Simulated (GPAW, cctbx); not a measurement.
# How far are the atoms of HCl from free atoms?

Question: by how much does bonding change the X-ray structure factors of HCl, how firmly does DFT give the change, and what does a routine refinement make of it?

The structure was built from the rock-salt structure type, with a starting volume within about 10 % of a database entry's, and then relaxed; it need not be the stable form. All numbers below are calculated.

**1. Relax the structure**

The density hangs on the geometry, so cell and atoms are relaxed first, with the symmetry held. The cutoff is set higher than for the density because stress converges slowly with plane waves.

Settings: GPAW 26.7.0, PBE, 670 eV, 5×5×5 k-points, Fermi–Dirac width 0.05 eV, BFGS to 0.03 eV/Å.

```text
cell
1.0
     0.000000000    2.669033960    2.669033960
     2.669033960    0.000000000    2.669033960
     2.669033960    2.669033960    0.000000000
H Cl
1 1
Direct
0.000000000 0.000000000 0.000000000
0.500000000 0.500000000 0.500000000
```

```console
$ OMP_NUM_THREADS=1 mpirun -n 4 gpaw python run.py > gpaw.log
```

```text
BFGS:    0       -3.010158        1.071854
BFGS:    1       -3.058607        1.051216
BFGS:    2       -3.463040        0.726660
BFGS:    3       -3.659577        0.088454
BFGS:    4       -3.660666        0.041600
BFGS:    5       -3.661189        0.001234
cell  3.2013 3.2013 3.2013  60.00 60.00 60.00
volume 23.199 A^3, largest force 0.000 eV/A, largest stress 0.02 GPa
```

The cell moved far, while the k-mesh and basis were chosen for the start, so the final shape may be somewhat biased.

After 5 steps the volume has changed by -39.0 % and the energy by -0.651 eV; the largest stress left is 0.02 GPa. It took 11 s on 4 cores of Arm Neoverse V1 (shared host), peak memory 0.61 GiB.

Relaxed structure: Fm-3m (no. 225), a = 4.5274 Å, b = 4.5274 Å, c = 4.5274 Å, α = 90.00°, β = 90.00°, γ = 90.00°.

```csv
atom,mult.,x,y,z
Cl1,4,1/2,0,0
H1,4,0,0,0
```

**2. Density and charge transfer**

X-rays see the whole electron density, so the PAW density is rebuilt with its core regions. Subtracting spherical free atoms from the same code cancels the cores and leaves the deformation density Δρ, the part due to bonding.

Settings: PBE, 550 eV, 7×7×7 k-points, Fermi–Dirac width 0.05 eV; primitive cell of 2 atoms.

```console
$ OMP_NUM_THREADS=1 mpirun -n 4 gpaw python run.py > gpaw.log
```

```text
|iter:   1|       0s |   -3.823398 | -0.34 |       |
|iter:   2|       0s |   -3.792759 | -2.01 | -1.16 |
|iter:   3|       0s |   -3.676008 | -2.05 | -1.22 |
...
|iter:   6|       0s |   -3.673289c| -6.33 | -3.17 |
|iter:   7|       0s |   -3.673291c| -7.01 | -3.61 |
|iter:   8|       0s |   -3.673291c| -7.79c| -4.92c|
```

```text
grid (36, 36, 36)  electrons 18.000  moved by bonding 0.146 e
deformation density beyond 0.5 A of the nuclei: max 0.039, min -0.069 e/A^3
atom        x       y       z   Voronoi charge  moment
Cl1    0.5000  0.5000  0.5000     -0.106       0.00
H 2    0.0000  0.0000  0.0000      0.106       0.00
mean inner potential of superposed free atoms 11.429 V
total magnetic moment 0.000 muB
```

Deformation density in a plane through the shortest contact of the Cl atom at the origin, in 0.01 e/Å³ (clipped at ±99); x from -1.6 to 3.9 Å, y from 2.4 down to -2.4 Å:

```text
  3   3   1  -6   .   .  -4   2   3   2   .   .   1   4   2  -2
  2   3   1  -5   .   .  -3   2   3   2   .   .   1   3   2  -2
  1   1   0  -1  -2  -2   0   0   1   2   3   3   2   1   1   0
  1   0   0   1   3   2   1   0   0   1   3   3   1   0   0   1
  0   0   1   2   4   3   1   1   0   0   0   0   0   0   0   1
 -1   2   2   1   .   0   2   2   1  -2  -8   .  -3   1   2   2
 -2   3   4   1   .   .   2   4   2  -4   .   .  -6   1   3   3
 -1   2   2   1   .   0   2   2   1  -2  -9   .  -3   1   2   2
  0   0   1   2   4   3   1   1   0   0   0   0   0   0   0   1
  1   0   0   1   3   2   1   0   0   1   3   3   1   0   0   1
  1   1   0  -1  -2  -2  -1   0   1   2   3   3   2   1   1   0
  2   3   1  -5   .   .  -3   2   3   2   .   .   1   3   2  -2
  3   3   1  -6   .   .  -4   2   3   2   .   .   1   4   2  -2
```

Atoms in or within 0.15 Å of the plane: Cl (2.3, 2.3), Cl (2.3, -2.3), Cl (0.0, 0.0), H (2.3, 0.0), H (0.0, 2.3), H (0.0, -2.3) Å. Dots mark points within about 0.45 Å of a nucleus; large values next to them are atomic features.

Cl gains most (-0.11 e) and H loses most (+0.11 e), as electronegativity suggests. Such charges fall far short of formal ones, since overlapping free atoms already put density on their neighbours. Along the shortest contact from the Cl atom at the map's origin, Cl–H at 2.26 Å, Δρ is +0.03 e/Å³ at the midpoint and highest, +0.04, 0.87 Å from Cl (points within 0.5 Å of a nucleus left out): little piles up between the atoms. At the midpoints of other shortest contacts it is 0.00 (Cl–Cl, 3.20 Å) e/Å³. Point values carry grid noise of about 0.01 e/Å³. The run needed 8 iterations, 3.8 s.

**3. Structure factors**

The Fourier components of Δρ, added to those of the free atoms, give the static X-ray structure factors; the Mott–Bethe relation turns them into the Fourier components V of the potential that fast electrons feel.

```text
static structure factors of the conventional cell: F in electrons, V (Mott-Bethe) in volts
   h  k  l      d  |F| table  |F| free   |F| DFT   change   |V| free  |V| DFT  change %
   1  1  1  2.6139    46.658    47.235    47.763    0.528     5.657    5.479     -3.1
   0  2  0  2.2637    47.599    47.160    46.985   -0.175     6.287    6.331      0.7
   0  2  2  1.6007    38.663    38.330    37.969   -0.361     4.261    4.307      1.1
   1  3  1  1.3651    33.364    33.732    33.889    0.157     2.786    2.771     -0.5
   2  2  2  1.3069    34.304    34.038    33.730   -0.309     3.203    3.229      0.8
   0  4  0  1.1319    31.696    31.460    31.420   -0.040     2.565    2.568      0.1
   1  3  3  1.0387    29.350    29.476    29.545    0.068     1.840    1.836     -0.2
   0  4  2  1.0124    29.847    29.632    29.558   -0.074     2.145    2.148      0.2
   2  4  2  0.9242    28.361    28.172    28.101   -0.071     1.849    1.852      0.2
```

The largest X-ray change is +0.53 e on 111, 1.1 % of |F|. For electrons V goes as (Z − F)/g², so a change of F counts against Z − F, which is small at low angle and wherever the atoms' terms cancel: |V| of 111 moves by -3.1 % (5.66 to 5.48 V) against +1.1 % in |F|. The last three rows change by 0.07 e or less, against 0.53 e at the top: the effect is concentrated at low angle. The tabulated Hartree–Fock atoms differ from the free DFT atoms by up to 0.58 e, so the choice of reference atom matters too.

**4. The functional ladder**

The same geometry is run with other functionals, to see whether the bonding signal is larger than the spread between approximations. Free atoms are LDA for LDA and PBE otherwise, meta-GGAs and hybrids keep PBE cores; hybrids take a coarser mesh, so PBE is repeated on it.

```csv
run,ΔF 111 (e),ΔF 022 (e),ΔF 222 (e),q(Cl) (e),moved (e),time
PBE,+0.528,-0.361,-0.309,-0.106,0.146,3.8 s
LDA,+0.502,-0.361,-0.299,-0.101,0.140,3.6 s
RPBE,+0.524,-0.361,-0.318,-0.110,0.157,3.8 s
r2SCAN,+0.596,-0.443,-0.387,-0.130,0.178,11 s
HSE06 4×4×4,+0.670,-0.471,-0.386,-0.140,0.186,1.7 min
PBE 4×4×4,+0.519,-0.356,-0.306,-0.104,0.146,3.6 s
PBE 300 eV,+0.541,-0.373,-0.317,-0.107,0.149,3.4 s
PBE 750 eV,+0.528,-0.359,-0.307,-0.106,0.147,4.1 s
PBE 3×3×3,+0.751,-0.418,-0.370,-0.161,0.202,3.5 s
PBE 150 eV (unsound),+0.527,-0.638,-0.594,-0.135,0.241,3.2 s
```

At the base's settings ΔF(111) spans +0.502 to +0.596 e, a spread of 18 % of the PBE value; over the three listed reflections the spread is at most 28 %, so the sign holds and the size hangs on the functional. Like for like on the coarse mesh, ΔF(111) goes from +0.519 e (PBE) to +0.670 e (HSE06), at 29 times the time; the mesh alone moves PBE by -0.009 e. The run marked unsound (cutoff far too low) misses ΔF(111) by 0.001 e. The hybrid runs use crystal symmetry and a single coarse mesh, with no separate check of either. Times are from shared hosts.

**5. Refining ordinary atoms against data with bonding**

Routine crystallography fits spherical atoms. To see the bias, intensities are simulated from tabulated atoms plus the DFT change ΔF, so that bonding alone can misfit (1470 reflections of the full sphere, merged to the counts below, to 0.4 Å, 1.5 % proportional noise plus counting noise, assumed isotropic U as listed, Δρ smeared by the mean U) and refined with cctbx over different ranges.

```
                    range  data      R1  GooF  U Cl1 (true 0.0059)  U H1 (true 0.015)  largest shift (Å)  Δρ max, min (e/Å³)
                 all data    59  0.0027  1.12               0.0059             0.0376             0.0000         0.07, -0.07
 low resolution, d > 0.84    11  0.0036  1.73               0.0060             0.0410             0.0000         0.05, -0.05
     high order, d < 0.75    44  0.0021  0.97               0.0059             0.0260             0.0000         0.03, -0.04
occupancies free, d > 0.7    16  0.0018  1.13               0.0059             0.0205             0.0000         0.02, -0.02
```

With all data GooF is 1.12, so at this noise the bonding hardly shows; the top residual peak, near noise level, lies 1.96 Å from Cl and 1.96 Å from Cl. U of H1 is off by +173 % at low resolution and by +73 % from high-order data, where mostly the cores scatter (GooF 0.97). Symmetry fixes every coordinate, so the shifts are zero by construction. With Cl1 held at 1 and the scale free, the other occupancies refine to H1 0.788(0.057), on sites that are all full: they absorb part of the misfit, and only ratios to the fixed site mean anything.

**6. Answer**

Bonding moves 0.15 e in the primitive cell of HCl and changes the structure factors of the conventional cell in the table above by at most 0.53 e (111, 1.1 %). The shortest bond, Cl–H, has Δρ = +0.03 e/Å³ at its midpoint. At the base's settings ΔF(111) spans +0.502 to +0.596 e, a spread of 18 % of the PBE value; over the three listed reflections the spread is at most 28 %, so the sign holds and the size hangs on the functional. With all data GooF is 1.12, so at this noise the bonding hardly shows. Limits: static density, frozen cores, no spin–orbit coupling.

[Outputs are excerpts: Python notices, other lines and further rows are left out; steps that failed or that the build refused (PBEsol, TPSS) are not shown.]

[Logs are printed without paths, hosts, clocks, repeated set-up lines and the standing remarks that a program may print on its own settings, such as how far it seeks lower states.]
